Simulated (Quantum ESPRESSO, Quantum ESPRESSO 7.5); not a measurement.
# 1T-ZrS2, 1 layer against a metal electrode: a series in the charge of the slab

What law, if any, do the results for 1T-ZrS2, 1 layer against a metal electrode follow against the charge of the slab?

Main program and level: Quantum ESPRESSO 7.5; plane-wave DFT, PBE, GBRV ultrasoft pseudopotentials (geometry by pw.x at PBE-D3(BJ), GBRV ultrasoft).

## Step 1: Starting point

The cell holds 3 atoms: 2 S and 1 Zr. Its edges and angles: a = 3.680 Å, b = 3.680 Å, c = 19.151 Å, α = 90.0°, β = 90.0°, γ = 120.0°. It derives from ZrS2. Vacuum lies along c.

Coordinates:

```cif
data_structure
_symmetry_space_group_name_H-M 'P 1'
_symmetry_Int_Tables_number 1
_cell_length_a 3.6800
_cell_length_b 3.6800
_cell_length_c 19.1508
_cell_angle_alpha 90.000
_cell_angle_beta 90.000
_cell_angle_gamma 120.000
_cell_volume 224.60
loop_
_atom_site_label
_atom_site_type_symbol
_atom_site_fract_x
_atom_site_fract_y
_atom_site_fract_z
_atom_site_occupancy
S1 S 0.66667 0.33333 0.41774 1
Zr2 Zr 0.00000 0.00000 0.50000 1
S3 S 0.33333 0.66667 0.58226 1
```

Set-up: The slab is relaxed neutral under PBE-D3(BJ), then held. ESM with bc3: vacuum below and a metal electrode about 6 Å above the top atoms. Fermi-Dirac smearing of 0.004 Ry and a dense mesh. Charges are set per cell from the starting area.

Members 2, 3, 4.5, 6, 7 and 8 took the same steps and show in the table alone.

## Step 2: Relaxing cell and ions of the reference

What the set-up leaves free in this member is relaxed.

ref.relax.in

```
&control
  prefix = 'ref.relax'
  outdir = './out'
  pseudo_dir = './pseudo'
  nstep = 80
  forc_conv_thr = 0.0004
  calculation = 'vc-relax'
  etot_conv_thr = 1e-06
/
&system
  ibrav = 0
  nat = 3
  ntyp = 2
  ecutwfc = 50
  ecutrho = 250
  vdw_corr = 'grimme-d3'
  dftd3_version = 4
  occupations = 'smearing'
  smearing = 'fd'
  degauss = 0.004
/
&electrons
  conv_thr = 1e-09
  mixing_beta = 0.4
  electron_maxstep = 120
  mixing_mode = 'plain'
/
&ions
/
&cell
  cell_dofree = '2Dxy'
  press_conv_thr = 0.3
/
ATOMIC_SPECIES
  S   32.0600  s_pbe_v1.4.uspp.F.UPF
  Zr  91.2240  zr_pbe_v1.uspp.F.UPF
CELL_PARAMETERS angstrom
  3.68000000000000 0.00000000000000 0.00000000000000
  -1.84000000000000 3.18697348592673 0.00000000000000
  0.00000000000000 0.00000000000000 19.15080413016529
ATOMIC_POSITIONS crystal
  S   0.666666666700 0.333333333300 0.417737027940
  Zr  0.000000000000 0.000000000000 0.500000000000
  S   0.333333333300 0.666666666700 0.582262972060
K_POINTS automatic
  12 12 1 0 0 0
```

Started as:

```sh
OMP_NUM_THREADS=1 mpirun -n 4 pw.x -nk 4 -in ref.relax.in > ref.relax.out
```

The program printed:

```text
Program PWSCF v.7.5 starts
[citation notice left out]

     Parallel version (MPI & OpenMP), running on       4 processor cores
     Number of MPI processes:                 4
     Threads/MPI process:                     1

     MPI processes distributed on     1 nodes
[...]
Current dimensions of program PWSCF are:
     Max number of different atomic species (ntypx) = 10
     Max number of k-points (npk) =  40000
     Max angular momentum in pseudopotentials (lmaxx) =  4
     Message from routine setup:
     using ibrav=0 with symmetry is DISCOURAGED, use correct ibrav instead

     K-points division:     npool     =       4
     Subspace diagonalization in iterative solution of the eigenvalue problem:
     a serial algorithm will be used

     G-vector sticks info
     --------------------
     sticks:   dense  smooth     PW     G-vecs:    dense   smooth      PW
     Sum         847     673    199               101337    72439   11627

     Using Slab Decomposition

     bravais-lattice index     =            0
     lattice parameter (alat)  =       6.9542  a.u.
     unit-cell volume          =    1515.6883 (a.u.)^3
     number of atoms/cell      =            3
     number of atomic types    =            2
     number of electrons       =        24.00
     number of Kohn-Sham states=           16
     kinetic-energy cutoff     =      50.0000  Ry
     charge density cutoff     =     250.0000  Ry
     scf convergence threshold =      1.0E-09
     mixing beta               =       0.4000
     number of iterations used =            8  plain     mixing
     energy convergence thresh.=      1.0E-06
     force convergence thresh. =      4.0E-04
     press convergence thresh. =      3.0E-01
     Exchange-correlation= SLA  PW   PBE  PBE
                           (   1   4   3   4   0   0   0)
     nstep                     =           80

     celldm(1)=   6.954192  celldm(2)=   0.000000  celldm(3)=   0.000000
     celldm(4)=   0.000000  celldm(5)=   0.000000  celldm(6)=   0.000000

     crystal axes: (cart. coord. in units of alat)
               a(1) = (   1.000000   0.000000   0.000000 )
               a(2) = (  -0.500000   0.866025   0.000000 )
               a(3) = (   0.000000   0.000000   5.204023 )

     reciprocal axes: (cart. coord. in units 2 pi/alat)
               b(1) = (  1.000000  0.577350 -0.000000 )
               b(2) = (  0.000000  1.154701  0.000000 )
               b(3) = (  0.000000 -0.000000  0.192159 )

     PseudoPot. # 1 for S  read from file:
     ./pseudo/s_pbe_v1.4.uspp.F.UPF
     Pseudo is Ultrasoft + core correction, Zval =  6.0
     Generated by new atomic code, or converted to UPF format
     Using radial grid of  907 points,  6 beta functions with:
                l(1) =   0
                l(2) =   0
                l(3) =   1
                l(4) =   1
                l(5) =   2
                l(6) =   2
     Q(r) pseudized with  8 coefficients,  rinner =    1.300   1.300   1.300
                                                       1.300   1.300

     PseudoPot. # 2 for Zr read from file:
     ./pseudo/zr_pbe_v1.uspp.F.UPF
     Pseudo is Ultrasoft + core correction, Zval = 12.0
     Generated by new atomic code, or converted to UPF format
     Using radial grid of  887 points,  6 beta functions with:
                l(1) =   0
                l(2) =   0
                l(3) =   1
                l(4) =   1
                l(5) =   2
                l(6) =   2
     Q(r) pseudized with  6 coefficients,  rinner =    1.200   1.200   1.200
                                                       1.200   1.200

     atomic species   valence    mass     pseudopotential
     S                 6.00    32.06000     S ( 1.00)
     Zr               12.00    91.22400     Zr( 1.00)

     12 Sym. Ops., with inversion, found

   Cartesian axes

     site n.     atom                  positions (alat units)
         1        S      tau(   1) = (   0.5000000   0.2886751   2.1739130  )
         2        Zr     tau(   2) = (   0.0000000   0.0000000   2.6020114  )
         3        S      tau(   3) = (  -0.0000000   0.5773503   3.0301098  )

     --------------------------------------------
     DFT-D3 Dispersion Correction (3-body terms):
     --------------------------------------------
       Reference C6 values for interpolation:

         atom   Coordination number   C6
         S          0.000           268.01
         S          0.995           261.99
         S          1.990           251.62
         Zr         0.000          3645.44
         Zr         1.935          1137.36
         Zr         3.911           917.38

       Values used:

         atom   Coordination number  R0_AB[au]  C6      C8
         S          3.066            3.128    251.62  12327.26
         Zr         9.066            3.836    917.38 152111.45
         S          3.066            3.128    251.62  12327.26

         Molecular C6 ( Ry / a.u.^6 ) =      3828.54

     number of k points=    19  Fermi-Dirac smearing, width (Ry)=  0.0040
                       cart. coord. in units 2pi/alat
        k(    1) = (   0.0000000   0.0000000   0.0000000), wk =   0.0138889
        k(    2) = (   0.0000000   0.0962250   0.0000000), wk =   0.0833333
        k(    3) = (   0.0000000   0.1924501   0.0000000), wk =   0.0833333
        k(    4) = (   0.0000000   0.2886751   0.0000000), wk =   0.0833333
        k(    5) = (   0.0000000   0.3849002   0.0000000), wk =   0.0833333
        k(    6) = (   0.0000000   0.4811252   0.0000000), wk =   0.0833333
        k(    7) = (   0.0000000  -0.5773503   0.0000000), wk =   0.0416667
        k(    8) = (   0.0833333   0.1443376   0.0000000), wk =   0.0833333
        k(    9) = (   0.0833333   0.2405626   0.0000000), wk =   0.1666667
        k(   10) = (   0.0833333   0.3367877   0.0000000), wk =   0.1666667
[...]
k(   19) = (   0.3333333   0.5773503   0.0000000), wk =   0.0277778

     Dense  grid:   101337 G-vectors     FFT dimensions: (  36,  36, 192)

     Smooth grid:    72439 G-vectors     FFT dimensions: (  32,  32, 180)

     Estimated max dynamical RAM per process >     166.16 MB

     Estimated total dynamical RAM >     590.44 MB

     Initial potential from superposition of free atoms

     starting charge      23.9978, renormalised to      24.0000

     negative rho (up, down):  5.995E-02 0.000E+00
     Starting wfcs are   21 randomized atomic wfcs

     total cpu time spent up to now is        1.2 secs

     per-process dynamical memory:    86.0 Mb

     Self-consistent Calculation

[...]
negative rho (up, down):  6.280E-02 0.000E+00

[...]
End of self-consistent calculation

[...]
the Fermi energy is    -1.8007 ev

!    total energy              =    -147.74401094 Ry
     estimated scf accuracy    <          1.8E-10 Ry
     smearing contrib. (-TS)   =      -0.00000067 Ry
     internal energy E=F+TS    =    -147.74401026 Ry

     The total energy is F=E-TS. E is the sum of the following terms:
     one-electron contribution =    -671.36438099 Ry
     hartree contribution      =     335.74889290 Ry
     xc contribution           =     -34.60991532 Ry
     ewald contribution        =     222.53438724 Ry
     DFT-D3 Dispersion         =      -0.05299408 Ry

     convergence has been achieved in   8 iterations

     negative rho (up, down):  6.280E-02 0.000E+00

     Forces acting on atoms (cartesian axes, Ry/au):

     atom    1 type  1   force =     0.00000000    0.00000000    0.02635331
     atom    2 type  2   force =     0.00000000    0.00000000    0.00000000
     atom    3 type  1   force =    -0.00000000   -0.00000000   -0.02635331

     Total force =     0.037269     Total SCF correction =     0.000009

     Computing stress (Cartesian axis) and pressure

     negative rho (up, down):  6.280E-02 0.000E+00
          total   stress  (Ry/bohr**3)                   (kbar)     P=      -10.85
  -0.00006003  -0.00000000  -0.00000000           -8.83       -0.00       -0.00
  -0.00000000  -0.00006003  -0.00000000           -0.00       -8.83       -0.00
   0.00000000   0.00000000  -0.00010130            0.00        0.00      -14.90

     Energy error            =      4.8E-03 Ry
     Gradient error          =      2.6E-02 Ry/Bohr
     Cell gradient error     =      8.8E+00 kbar

     number of scf cycles    =   3
     number of bfgs steps    =   2

     enthalpy           old  =    -147.7392379093 Ry
     enthalpy           new  =    -147.7440109355 Ry

     CASE: enthalpy          _new < enthalpy          _old

     new trust radius        =       0.0877600427 bohr
     new conv_thr            =       0.0000000007 Ry

     new unit-cell volume =   1480.28666 a.u.^3 (   219.35585 Ang^3 )
     density =      1.17596 g/cm^3

CELL_PARAMETERS (angstrom)
   3.636769614  -0.000000000   0.000000000
  -1.818384807   3.149534873   0.000000000
   0.000000000   0.000000000  19.150804130

ATOMIC_POSITIONS (crystal)
S                0.6666666667        0.3333333333        0.4232483814
Zr              -0.0000000000       -0.0000000000        0.5000000000
S                0.3333333333        0.6666666667        0.5767516186

[...]
NEW-OLD atomic charge density approx. for the potential
     New effective cutoffs (rho, wfc):  255.85   51.18

     negative rho (up, down):  6.281E-02 0.000E+00

     total cpu time spent up to now is       40.8 secs

     per-process dynamical memory:    90.8 Mb

[...]
!    total energy              =    -147.74706403 Ry
[...]
Total force =     0.004340     Total SCF correction =     0.000010
[...]
number of bfgs steps    =   3
[...]
new trust radius        =       0.0093324564 bohr
[...]
!    total energy              =    -147.74709428 Ry
[...]
Total force =     0.000979     Total SCF correction =     0.000012
[...]
number of bfgs steps    =   4
[...]
new trust radius        =       0.0021204981 bohr
[...]
!    total energy              =    -147.74710341 Ry
[...]
Total force =     0.000527     Total SCF correction =     0.000000
[...]
number of bfgs steps    =   5
[...]
WARNING: bfgs curvature condition failed, Theta= 0.937
     new trust radius        =       0.0023325479 bohr
[...]
!    total energy              =    -147.74711260 Ry
[...]
Total force =     0.000325     Total SCF correction =     0.000001
[...]
number of bfgs steps    =   6
[...]
new trust radius        =       0.0034988219 bohr
[...]
!    total energy              =    -147.74712430 Ry
[...]
Total force =     0.000203     Total SCF correction =     0.000002
[...]
number of bfgs steps    =   7
[...]
new trust radius        =       0.0052482328 bohr
[...]
!    total energy              =    -147.74713785 Ry
[...]
Total force =     0.000105     Total SCF correction =     0.000003
[...]
number of bfgs steps    =   8
[...]
new trust radius        =       0.0078723493 bohr
[...]
!    total energy              =    -147.74714949 Ry
[...]
Total force =     0.000017     Total SCF correction =     0.000004
[...]
number of bfgs steps    =   9
[...]
new trust radius        =       0.0049498136 bohr
[...]
!    total energy              =    -147.74715153 Ry
[...]
Total force =     0.000011     Total SCF correction =     0.000002
[...]
number of bfgs steps    =  10
[...]
new trust radius        =       0.0000075342 bohr
[...]
Self-consistent Calculation

     iteration #  1     ecut=    50.00 Ry     beta= 0.40
     Davidson diagonalization with overlap
     ethr =  1.00E-06,  avg # of iterations =  2.0

     Threshold (ethr) on eigenvalues was too large:
     Diagonalizing with lowered threshold

     Davidson diagonalization with overlap
     ethr =  1.00E-13,  avg # of iterations =  4.4

     negative rho (up, down):  6.283E-02 0.000E+00

     total cpu time spent up to now is      141.4 secs

     total energy              =    -147.74715153 Ry
     estimated scf accuracy    <          4.4E-11 Ry

     iteration #  2     ecut=    50.00 Ry     beta= 0.40
[...]
negative rho (up, down):  6.283E-02 0.000E+00

[...]
total energy              =    -147.74715153 Ry
     estimated scf accuracy    <          2.5E-11 Ry

     iteration #  3     ecut=    50.00 Ry     beta= 0.40
[...]
negative rho (up, down):  6.283E-02 0.000E+00

[...]
End of self-consistent calculation

          k = 0.0000 0.0000 0.0000 (  9063 PWs)   bands (ev):

   -51.1367 -29.2040 -29.0461 -29.0461 -14.7166 -13.5602  -6.0447  -4.8878
    -4.8878  -3.1532  -2.2714  -2.2714  -0.5848  -0.5848   0.3086   2.9628

          k = 0.0000 0.0971 0.0000 (  9043 PWs)   bands (ev):

   -51.1353 -29.1999 -29.0651 -29.0502 -14.6443 -13.5705  -5.9543  -5.0462
    -4.8448  -2.9813  -2.7433  -2.4765  -0.5164  -0.3342   0.4095   2.6028

          k = 0.0000 0.1941 0.0000 (  9035 PWs)   bands (ev):

   -51.1316 -29.1888 -29.1163 -29.0612 -14.4434 -13.5972  -5.7119  -5.3131
    -4.7400  -3.6787  -2.8447  -2.7295  -0.5847   0.1533   0.6732   2.2252

          k = 0.0000 0.2912 0.0000 (  9034 PWs)   bands (ev):

   -51.1265 -29.1878 -29.1710 -29.0762 -14.1671 -13.6207  -5.6266  -5.2811
    -4.6431  -4.5534  -3.1229  -2.7593  -0.7856   0.5965   0.9634   2.3296

          k = 0.0000 0.3883 0.0000 (  9056 PWs)   bands (ev):

   -51.1214 -29.2542 -29.1572 -29.0912 -13.9377 -13.5741  -5.9152  -5.2777
    -4.6697  -4.6237  -3.2271  -3.0885  -0.9790   0.9072   1.2140   2.9458

          k = 0.0000 0.4853 0.0000 (  9048 PWs)   bands (ev):

   -51.1176 -29.3032 -29.1459 -29.1021 -13.8744 -13.4149  -6.3594  -5.1869
    -4.6618  -4.4862  -3.3991  -3.2155  -1.1104   1.1020   1.4142   3.2758

[...]
-51.1328 -2
[key lines of the parts left out:]
the Fermi energy is    -1.7429 ev
```

Run time: 2.8 min. Hardware: 4 MPI ranks of Arm Neoverse V2, shared host; peak memory 0.81 GiB; 11 min of CPU time.

The steps of the relaxation:

```
step  energy less that of the first step (eV)  largest force (eV/Å)  volume (Å³)
   1                                   0.0000                1.3675       224.60
   2                                  -0.0831                1.0494       223.16
   3                                  -0.1481                0.6776       221.60
   4                                  -0.1896                0.0789       219.36
   5                                  -0.1900                0.0178       219.25
   6                                  -0.1901                0.0096       219.35
   7                                  -0.1903                0.0059       219.49
   8                                  -0.1904                0.0037       219.69
   9                                  -0.1906                0.0019       219.99
  10                                  -0.1908                0.0003       220.44
  11                                  -0.1908                0.0002       220.72
  12                                  -0.1908                0.0001       220.72
  13                                  -0.1908                0.0001       220.72
```

```csv
cell as run,before,after,change
a (Å),3.680,3.648,-0.9 %
b (Å),3.680,3.648,-0.9 %
```

The atoms that moved most (Å, along periodic axes as changes of fractional coordinates times the final cell, across vacuum about the mean position):

| atom | dx | dy | dz | length |
| --- | --- | --- | --- | --- |
| S1 | 0.000 | 0.000 | 0.118 | 0.118 |
| S3 | 0.000 | 0.000 | -0.118 | 0.118 |

Final coordinates:

```xyz
3
Lattice="3.6481 0.0000 0.0000 -1.8240 3.1593 0.0000 0.0000 0.0000 19.1508" Properties=species:S:1:pos:R:3
S     1.8240    1.0531    8.1177
Zr    0.0000    0.0000    9.5754
S     0.0000    2.1062   11.0331
```

 The last row is no step: it is a fresh SCF in the final cell with a new plane-wave basis, +0 meV from the row before.

Numbers from this step:

* free energy: -2010.2024 eV
* Fermi energy: -1.743 eV

(Continued in part 2 of 2.)

[Logs are printed without paths, hosts, clocks, repeated set-up lines and the standing remarks that a program may print on its own settings, such as how far it seeks lower states.]

[Hosts, paths, dates, database ids (printed as entryN), source tags and the programs' standing remarks are cut or masked in the printed files.]

[Maps of the electrostatic potential energy from the unnamed code leave out the sawtooth potential of an applied field or a dipole correction, so their vacuum need not be flat; planar profiles and work functions include it.]
